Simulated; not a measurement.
## Band extrema and thermoelectric coefficients of AlGa3As4 (ordered alloy, x = 0.75, cubic ordering, run in its primitive cell, cell built by hand)

How do electrons and holes move in AlGa3As4 (ordered alloy, x = 0.75, cubic ordering, run in its primitive cell, cell built by hand)? Find the band edges, their curvature and the transport coefficients against doping.

Program: an electronic-structure code. Level of theory: DFT r2SCAN, scalar-relativistic, plane waves, PAW; PAW set soft_1. Results are calculated unless marked as measured.

The structure was built from a prototype and need not be the compound's stable phase.

## Step 1: Set-up

It takes space group P-43m (No. 215, cubic). The conventional cell has a = 5.655 Å, b = 5.655 Å, c = 5.655 Å, α = 90.00°, β = 90.00°, γ = 90.00°. Nearest to Ga lie 4 As at 2.45 Å. Nearest to Al lie 4 As at 2.45 Å. Nearest to As lie 3 Ga at 2.45 Å and 1 Al at 2.45 Å. Farther neighbours are not listed.

## Step 2: A first look on a coarse mesh

A cheap first run: it tells metal from semiconductor and sets the mesh and the occupations of what follows.

The input, input.yaml:

```yaml
crystal:
  lattice:
    - [5.655, 0.0, 0.0]
    - [0.0, 5.655, 0.0]
    - [0.0, 0.0, 5.655]
  atoms:
    - { symbol: Ga, position: [0.0, 0.0, 0.5] }
    - { symbol: Ga, position: [0.0, 0.5, 0.0] }
    - { symbol: Ga, position: [0.5, 0.0, 0.0] }
    - { symbol: Al, position: [0.5, 0.5, 0.5] }
    - { symbol: As, position: [0.25, 0.25, 0.75] }
    - { symbol: As, position: [0.25, 0.75, 0.25] }
    - { symbol: As, position: [0.75, 0.25, 0.25] }
    - { symbol: As, position: [0.75, 0.75, 0.75] }
kpoints:
  mp_grid: { grid: [4, 4, 4] }
hamiltonian:
  xc: r2scan
  pseudopotentials: { kind: paw, paw: { folder: soft_1 } }
scf:
  occupations: { method: gaussian, width: 0.1 }
output:
  forces: true
  stress: true
  eigenvalues: true
```

Started as:

```bash
> dft run input.yaml --threads 4 --pin off --max-ram 9216MiB --backend cpu --events-out ev --progress --plain --runs-dir out
```

Numbers of over 12 decimals in the logs are rounded to 6 here.

The log of the run:

```text
Engine: dft, x86_64-unknown-linux-gnu
Pseudopotentials: kind: paw
Pseudopotential: Ga, paw, valence charge 13, recommended cutoff 500 eV (meta_gga), soft_1/Ga.paw
Pseudopotential: Al, paw, valence charge 3, recommended cutoff 500 eV (meta_gga), soft_1/Al.paw
Pseudopotential: As, paw, valence charge 15, recommended cutoff 500 eV (meta_gga), soft_1/As.paw
Functional definition: r2SCAN
  parameter k0 = 0.174
  parameter k1 = 0.065
  parameter a1 = 4.9479
  exchange = r2scan_x(k0 = k0, k1 = k1, a1 = a1)
  correlation = r2scan_c
Crystal: 8 atoms, lattice volume = 180.841 Å³
Basis set: ecut = 500 eV, 4625 PW (Γ), exchange–correlation on 180×180×180 points (64 copies of the dense FFT grid, shifted against one another)
Bands: 62, of which v1, the nominal top of the filled ones, is band 51 counted from 1 (50 counted from 0)
Symmetry: 24 space group operations
Space group: P-43m (ITA 215), of the structure as read, at distance tolerance 5.7e-5 Å
k-points: 10 of 64 (time reversal used)
Non-local potential: Ga, projectors of the file, l = 0: 2, l = 1: 2, l = 2: 3, l = 3: 1
Non-local potential: Al, projectors of the file, l = 0: 2, l = 1: 2, l = 2: 1
Non-local potential: As, projectors of the file, l = 0: 2, l = 1: 2, l = 2: 3, l = 3: 1
PAW form: soft (Blöchl's): semilocal exchange-correlation on the pseudo side does not see the compensation charge
PAW frozen core: Ga, regenerated for the run's functional (the file was generated under x = pbe(κ = 0.804, μ = 0.219515), c = pbe(β = 0.066725))
PAW frozen core: Al, regenerated for the run's functional (the file was generated under x = pbe(κ = 0.804, μ = 0.219515), c = pbe(β = 0.066725))
PAW frozen core: As, regenerated for the run's functional (the file was generated under x = pbe(κ = 0.804, μ = 0.219515), c = pbe(β = 0.066725))
PAW one-centre angular grid: Ga, 590 points (default); XC on 160 Gauss nodes
PAW one-centre angular grid: Al, 302 points (default); XC on 160 Gauss nodes
PAW one-centre angular grid: As, 590 points (default); XC on 160 Gauss nodes
Initial density: superposition of atomic densities (chi_scale 0.1, normalization cell, long waves kept (reshape's long-wave potential 0.01 eV rms))
Initial wavefunctions: pseudopotential atomic-orbital guess
Functional: x = r2scan, c = r2scan; τ floored in thin density (d = 2e-4 eV/Å³)
iter 1 solved again at ethr=2.40e-3 eV; its pass at ethr=3.10e-3 eV (dr2=2.45e0 eV) is discarded
SCF iter   1: F=—  HF=-31373.553216 eV  |F-HF|=—  |Δ(HF+E_count)|=         —  Δρ=4.80e-2  dr2=2.45e0  dr2_τ=2.81e-2  ethr=2.40e-3  ⟨swp⟩=1.0  Hψ=3190  notcnv=0
preconditioner: auto → Resta (q_TF=auto, 2.480 Å⁻¹)  ε∞=3.1  [insulator: Δε(μ)=1.215 eV  Ē_g=14.842 eV  σ=0.100 eV  W_gap=1.00  n_scr=32 (ndim 8)  ℏωp=21.7 eV  f_vac=0.000  D(μ)=0.00/eV (n_scr^D=0)  ε∞_Penn≈3.1]
SCF iter   2: F=—  HF=-31373.531343 eV  |F-HF|=—  |Δ(HF+E_count)|=   2.19e-2  Δρ=2.61e-2  dr2=8.22e-1  dr2_τ=4.16e-3  ethr=2.40e-3  ⟨swp⟩=2.4  Hψ=738  notcnv=0
SCF iter   3: F=—  HF=-31373.580447 eV  |F-HF|=—  |Δ(HF+E_count)|=   4.91e-2  Δρ=5.46e-3  dr2=5.33e-2  dr2_τ=7.29e-4  ethr=8.06e-4  ⟨swp⟩=2.8  Hψ=1057  notcnv=0
SCF iter   4: F=—  HF=-31373.532500 eV  |F-HF|=—  |Δ(HF+E_count)|=   4.79e-2  Δρ=2.47e-3  dr2=7.85e-3  dr2_τ=6.63e-5  ethr=5.23e-5  ⟨swp⟩=2.1  Hψ=1241  notcnv=0
SCF iter   5: F=—  HF=-31373.536422 eV  |F-HF|=—  |Δ(HF+E_count)|=   3.92e-3  Δρ=5.55e-4  dr2=4.18e-4  dr2_τ=1.72e-5  ethr=7.69e-6  ⟨swp⟩=2.1  Hψ=1100  notcnv=0
SCF iter   6: F=—  HF=-31373.535764 eV  |F-HF|=—  |Δ(HF+E_count)|=   6.59e-4  Δρ=2.08e-4  dr2=4.21e-5  dr2_τ=1.17e-6  ethr=4.10e-7  ⟨swp⟩=2.0  Hψ=1123  notcnv=0
SCF iter   7: F=—  HF=-31373.535792 eV  |F-HF|=—  |Δ(HF+E_count)|=   2.82e-5  Δρ=7.03e-5  dr2=6.99e-6  dr2_τ=1.05e-7  ethr=4.12e-8  ⟨swp⟩=2.0  Hψ=923  notcnv=0
SCF iter   8: F=—  HF=-31373.535800 eV  |F-HF|=—  |Δ(HF+E_count)|=   7.77e-6  Δρ=1.19e-5  dr2=2.56e-7  dr2_τ=3.60e-9  ethr=6.86e-9  ⟨swp⟩=2.0  Hψ=923  notcnv=0
SCF iter   9: F=-31373.535800 eV  HF=-31373.535800 eV  |F-HF|=3.51e-9  |Δ(HF+E_count)|=   1.40e-7  Δρ=2.91e-6  dr2=1.40e-8  dr2_τ=2.45e-10  ethr=9.80e-11  ⟨swp⟩=7.5  Hψ=2453  notcnv=0
SCF 1 converged in 9 iterations: F = -31373.535800 eV  dr2 = 1.40e-8
  greatest PAW one-centre occupation: 0.999 electrons in one spin orbital (limit 2), on the As atom at site 5 (counted from 0), in its partial waves of l = 2
SCF converged after 9 iterations
Free energy (F): -31373.535800 eV
Harris-Foulkes:  -31373.535800 eV  (|F-HF|=3.51e-9)
Internal energy: -31373.535800 eV  (E = F + TS)
E sigma→0 (E₀):  -31373.535800 eV
Fermi energy:    7.904561 eV
--- Per-component energies (eV) ---
  E_band       = -1307.426488
  E_kinetic    = 748.400797
  E_local      = -13800.525560  (includes V_loc(G=0)·N_el)
  E_nonlocal   = -1835.888668
  E_hartree    = 7918.262037
  E_xc         = -472.629952
  E_vxc        = -518.388181  (∫ρ·V_xc dr)
  E_paw        = -14593.649956  (= ΣΔE_a)
  E_vpaw       = -1764.183834  (= ΣTr[D̂ρ^β])
  E_aug_tail   = 0.000175  (compensation charges beyond the density's cutoff)
  E_vtau       = 26.631052  (kinetic-family band-sum trace: ∫τ·v_τ [+ j·A + Jᵃ·Aᵃ] dr)
  E_ewald      = -9329.655790
  E_core_change = -7.848881  (= ΣΔE_core)
  E_smearing   = -0.000000  (= −TS)
  E_closure    = -0.000000  (closes the sum)
  Σ components = -31373.535800   (vs F -31373.535800, Δ=0.00e0)
--- Forces (eV/Å), atoms counted from 1 ---
  atom   1  Ga     0.00000000     0.00000000     0.00000000
  atom   2  Ga    -0.00000000     0.00000000     0.00000000
  atom   3  Ga     0.00000000     0.00000000    -0.00000000
  atom   4  Al    -0.00000000     0.00000000    -0.00000000
  atom   5  As     0.01823171     0.01823171    -0.01823171
  atom   6  As     0.01823171    -0.01823171     0.01823171
  atom   7  As    -0.01823171     0.01823171     0.01823171
  atom   8  As    -0.01823171    -0.01823171    -0.01823171
  max |Σ_I F_I| component: 2.78e-17 eV/Å
--- Stress (GPa, compression-positive) ---
        0.541998       0.000000      -0.000000
        0.000000       0.541998      -0.000000
       -0.000000      -0.000000       0.541998
  P = ⅓ Tr σ = 0.5420 GPa (5.420 kbar)
--- Band table (eV; the first three rows and the last of 10) ---
  k-point 0: bands = [... 47 lower, 4.5978, 7.2215, 7.2215, 7.2215, 8.5796, 9.0190, 9.0190, 9.0190, ... 7 higher]
  k-point 1: bands = [... 47 lower, 4.8490, 5.5166, 6.6002, 6.6002, 9.0481, 9.8791, 10.1180, 10.1180, ... 7 higher]
  k-point 2: bands = [... 47 lower, 5.5214, 5.5214, 5.6408, 5.6408, 9.5680, 9.7622, 10.9732, 11.0382, ... 7 higher]
  k-point 9: bands = [... 47 lower, 6.1336, 6.1785, 6.1785, 6.1785, 8.6742, 8.6742, 8.6742, 9.7383, ... 7 higher]
```

Elapsed: 12 s, on 4 threads of AMD EPYC (Zen 3), shared host; peak memory 0.89 GiB.

Reading the cycles: dr2 is the Hartree energy of the density residual (eV), the measure of convergence; HF is the Harris–Foulkes estimate of the energy, which meets the free energy F at convergence.

This step gave:

```yaml
free_energy: -31373.5358 eV
pressure: 0.5420 GPa
energy_per_atom: -3921.6920 eV
volume_per_atom: 22.61 Å³/atom
vbm_k: 0, 0, 0
cbm_k: 0, 0, 0
gap_on_the_ground_state_mesh: 1.358 eV
direct_gap_on_the_ground_state_mesh: 1.358 eV
```

The cell starts near rest (0.5 GPa), and the mesh shows a gap of 1.36 eV.

## Step 3: Relaxing the structure

Gaps and masses hang on the geometry, which is therefore relaxed at this level first.

input.yaml: that of step 2 with these lines changed.

```diff
@@ -20,3 +20,3 @@
 scf:
-  occupations: { method: gaussian, width: 0.1 }
+  occupations: { method: gaussian, width: 0.02 }
 output:
@@ -25 +25,6 @@
   eigenvalues: true
+relax:
+  adjacent_minimum: "off"
+  f_tol: 0.005
+  max_steps: 80
+  cell: { stress_tol: 0.05 }
```

The log of the run:

```text
[...]
Crystal: 8 atoms, lattice volume = 180.841 Å³
Basis set: ecut = 500 eV, 4625 PW (Γ), exchange–correlation on 180×180×180 points (64 copies of the dense FFT grid, shifted against one another)
Bands: 62, of which v1, the nominal top of the filled ones, is band 51 counted from 1 (50 counted from 0)
Symmetry: 24 space group operations
[...]
k-points: 10 of 64 (time reversal used)
[...]
SCF iter   9: F=-31373.535800 eV  HF=-31373.535800 eV  |F-HF|=3.51e-9  |Δ(HF+E_count)|=   1.41e-7  Δρ=2.91e-6  dr2=1.40e-8  dr2_τ=2.47e-10  ethr=9.80e-11  ⟨swp⟩=7.2  Hψ=2455  notcnv=0
SCF 1 converged in 9 iterations: F = -31373.535800 eV  dr2 = 1.40e-8
[...]
relax step   1: F+E_penalty+E_count = -31373.53579986 eV  Δ(F+E_penalty+E_count) = +0.000e0 eV  max|allowed force component| = 1.823e-2 eV/Å  Δτ_max = 0.0000 Å  P = +0.542 GPa  Ω = 180.841 Å³  (9 SCF iters, dr2 threshold 1.00e-7 eV, accepted)
Crystal: 8 atoms, lattice volume = 182.078 Å³
[...]
SCF iter   6: F=-31373.537888 eV  HF=-31373.537888 eV  |F-HF|=1.85e-8  |Δ(HF+E_count)|=   5.08e-8  Δρ=4.31e-6  dr2=4.17e-8  dr2_τ=2.23e-10  ethr=7.20e-10  ⟨swp⟩=4.9  Hψ=2102  notcnv=0
SCF 2 converged in 6 iterations: F = -31373.537888 eV  dr2 = 4.17e-8
[...]
relax step   2: F+E_penalty+E_count = -31373.53788830 eV  Δ(F+E_penalty+E_count) = -2.088e-3 eV  max|allowed force component| = 2.684e-3 eV/Å  Δτ_max = 0.0027 Å  P = +0.033 GPa  Ω = 182.078 Å³  energy of the carried Pulay correction = -2.583e-4 eV  (6 SCF iters, dr2 threshold 7.34e-7 eV, accepted)
[...]
SCF iter   5: F=-31373.538192 eV  HF=-31373.538192 eV  |F-HF|=1.93e-10  |Δ(HF+E_count)|=  1.09e-11  Δρ=2.60e-7  dr2=4.50e-11  dr2_τ=1.52e-11  ethr=1.00e-12  ⟨swp⟩=4.0  Hψ=2088  notcnv=0
SCF 3 converged in 5 iterations: F = -31373.538192 eV  dr2 = 4.50e-11
[...]
relax step   3: F+E_penalty+E_count = -31373.53819178 eV  Δ(F+E_penalty+E_count) = -3.035e-4 eV  max|allowed force component| = 2.700e-3 eV/Å  Δτ_max = 0.0000 Å  P = +0.034 GPa  Ω = 182.078 Å³  stress off target by 3.38e-2 GPa  SCF on the basis re-selected at this cell (its energy is not comparable with the rows above)  (5 SCF iters)
basis re-selected at this cell: Δ(F+E_penalty+E_count) = -3.035e-4 eV, ΔP = +0.001 GPa vs the last step (what re-selecting the basis moved, of the pressure what is left beyond the Pulay correction that the steps carried, after the strain that the cell walked since its last selection, with what the two solves' SCF thresholds leave and, on support functions, any second-order correction that the steps lacked; it is no m [...]
SCF converged after 5 iterations
Free energy (F): -31373.538192 eV
[...]
Internal energy: -31373.538192 eV  (E = F + TS)
E sigma→0 (E₀):  -31373.538192 eV
Fermi energy:    7.789411 eV
[...]
--- Forces (eV/Å), atoms counted from 1 ---
  atom   1  Ga     0.00000000    -0.00000000    -0.00000000
  atom   2  Ga     0.00000000     0.00000000     0.00000000
  atom   3  Ga    -0.00000000     0.00000000    -0.00000000
  atom   4  Al     0.00000000     0.00000000    -0.00000000
  atom   5  As    -0.00270047    -0.00270047     0.00270047
  atom   6  As    -0.00270047     0.00270047    -0.00270047
  atom   7  As     0.00270047    -0.00270047    -0.00270047
  atom   8  As     0.00270047     0.00270047     0.00270047
  max |Σ_I F_I| component: 8.67e-18 eV/Å
--- Stress (GPa, compression-positive) ---
        0.033805      -0.000000       0.000000
        0.000000       0.033805      -0.000000
       -0.000000       0.000000       0.033805
  P = ⅓ Tr σ = 0.0338 GPa (0.338 kbar)
--- Band table (eV; the first three rows and the last of 10) ---
  k-point 0: bands = [... 47 lower, 4.5315, 7.1337, 7.1337, 7.1337, 8.4448, 8.9449, 8.9449, 8.9449, ... 7 higher]
  k-point 1: bands = [... 47 lower, 4.7828, 5.4234, 6.5195, 6.5195, 8.9664, 9.7869, 10.0164, 10.0352, ... 7 higher]
  k-point 2: bands = [... 47 lower, 5.4523, 5.4523, 5.5663, 5.5663, 9.4808, 9.6780, 10.8606, 10.9349, ... 7 higher]
  k-point 9: bands = [... 47 lower, 6.0632, 6.1018, 6.1018, 6.1018, 8.5639, 8.5639, 8.5639, 9.6296, ... 7 higher]
--- Relaxed structure (2 steps of the walk, 2 accepted, 1 SCFs on fresh bases) ---
  F+E_penalty+E_count = -31373.53819178 eV   max|allowed force component| = 2.700e-3 eV/Å   (the final SCF, on the basis selected at the relaxed cell)
  cell:  # Å, volume = 182.0775 Å³
    - [5.667856, 0, 0]
    - [0, 5.667856, 0]
    - [0, 0, 5.667856]
  atoms:
    - { symbol: Ga, position: [0, 0, 0.5] }
    - { symbol: Ga, position: [0, 0.5, 0] }
    - { symbol: Ga, position: [0.5, 0, 0] }
    - { symbol: Al, position: [0.5, 0.5, 0.5] }
    - { symbol: As, position: [0.250272, 0.250272, 0.749728] }
    - { symbol: As, position: [0.250272, 0.749728, 0.250272] }
    - { symbol: As, position: [0.749728, 0.250272, 0.250272] }
    - { symbol: As, position: [0.749728, 0.749728, 0.749728] }
```

The job ended after 34 s (4 threads; peak memory 0.95 GiB).

Relaxation path:

| step | energy less that of the first step (eV) | largest force component (eV/Å) | pressure (GPa) | volume (Å³) |
| --- | --- | --- | --- | --- |
| 1 | 0.0000 | 0.0182 | 0.54 | 180.84 |
| 2 | -0.0021 | 0.0027 | 0.03 | 182.08 |
| 3* | -0.0024 | 0.0027 | 0.03 | 182.08 |

Relaxation steps marked * repeat the geometry before them on a plane-wave basis chosen anew for their cell, so energy and pressure can jump there.

The run keeps the 24 symmetry operations that it works with, so distortions that break them were not tested.

```csv
"conventional cell, symmetrised",before,after,change
a (Å),5.655,5.668,+0.2 %
b (Å),5.655,5.668,+0.2 %
c (Å),5.655,5.668,+0.2 %
volume (Å³/atom),22.61,22.76,+0.7 %
```

Numbers from this step:

```yaml
free_energy: -31373.5382 eV
pressure: 0.03380 GPa
energy_per_atom: -3921.6923 eV
volume_per_atom: 22.76 Å³/atom
gap_on_the_ground_state_mesh: 1.311 eV
direct_gap_on_the_ground_state_mesh: 1.311 eV
```

The relaxation ends with a largest force component of 0.0027 eV/Å and a pressure of 0.03 GPa.

[end of part 1 of 3]

[Launcher and loader lines and one remark on files are left out of these logs.]

[Logs are printed without paths, hosts, clocks, repeated set-up lines and the standing remarks that a program may print on its own settings, such as how far it seeks lower states.]

[Hosts, paths, dates, database ids (printed as entryN), source tags and the programs' standing remarks are cut or masked in the printed files.]
